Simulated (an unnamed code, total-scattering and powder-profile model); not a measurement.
# A powder scan of InSb2N

Simulated profile: kinematic lines, pseudo-Voigt shape with a Gaussian part from the instrument and a Lorentzian part 0.9λ/(D cos θ) + 4ε tan θ from the sample; no absorption or asymmetry.

Set-up: Cu Kα1+Kα2 X-rays, λ = 1.5406 Å (Kα1); 10° to 65° in steps of 0.013°; instrument width H² = U tan²θ + V tan θ + W with U = 0.0144, V = -0.00107, W = 0.00858 deg²; strongest peak 3000 counts, Poisson noise, background 0.5 % of it at low angle. The phase is pure InSb2N. The structure is made up (other elements in a known structure type) and was relaxed with DFT (r2SCAN) in that symmetry; it need not be stable. Peaks picked from the smoothed scan:

```csv
2θ (°),height,FWHM (°)
29.854,34.8,0.164
31.415,20.6,0.177
34.885,100.0,0.187
37.389,0.9,0.083
43.888,15.4,0.233
55.892,11.5,0.126
56.281,15.1,0.316
62.001,2.3,0.323
64.651,10.8,0.289
```

Picked widths are read at half the prominence, so those of peaks with close neighbours or at the end of the range are artefacts. Each line has a Kα2 partner, which isn't picked apart here.

**Task.** Index the well-separated peaks and refine the cell.

On hexagonal axes (1/d² = 4(h² + hk + k²)/(3a²) + l²/c²) the peaks free of neighbours at other d are 29.854° = 006, 31.415° = 100, 34.885° = 103, 43.888° = 106, 62.001° = 0 0 12, 64.651° = 116. Least squares on the picked positions gives a = 3.2866 Å, c = 17.9461 Å, r.m.s. 0.0101° in 2θ. The other picked peaks are weak, overlap or lie at the end of the range, and are left out of the fit. Where Kα1 and Kα2 aren't resolved the maximum lies above the Kα1 position, which biases the cell low.

The simulation used a = 3.2878 Å, c = 17.9508 Å in P6_3/mmc, with microstrain 0.001; 14 lines above 0.2 % of the strongest lie in the range and 9 maxima were picked. The fitted edges miss the true ones by up to 0.0047 Å.

In the true structure no condition holds for general hkl: the lattice is primitive. Further conditions: hhl: l=2n (conditions on zones mark glide planes, those on rows screw axes). Absences alone leave P31c, P-31c, P6_3mc, P-62c and P6_3/mmc; intensities must choose among them.

Measured cost: 59 s on 4 threads of Intel Xeon 6975P-C (Granite Rapids), shared host (unnamed code, cell relaxation, r2SCAN, InSb2N, 8 atoms, k-mesh 9×9×2, cutoff 500 eV).

[Logs are printed without paths, hosts, clocks, repeated set-up lines and the standing remarks that a program may print on its own settings, such as how far it seeks lower states.]

[A formula made up here can match a known compound.]
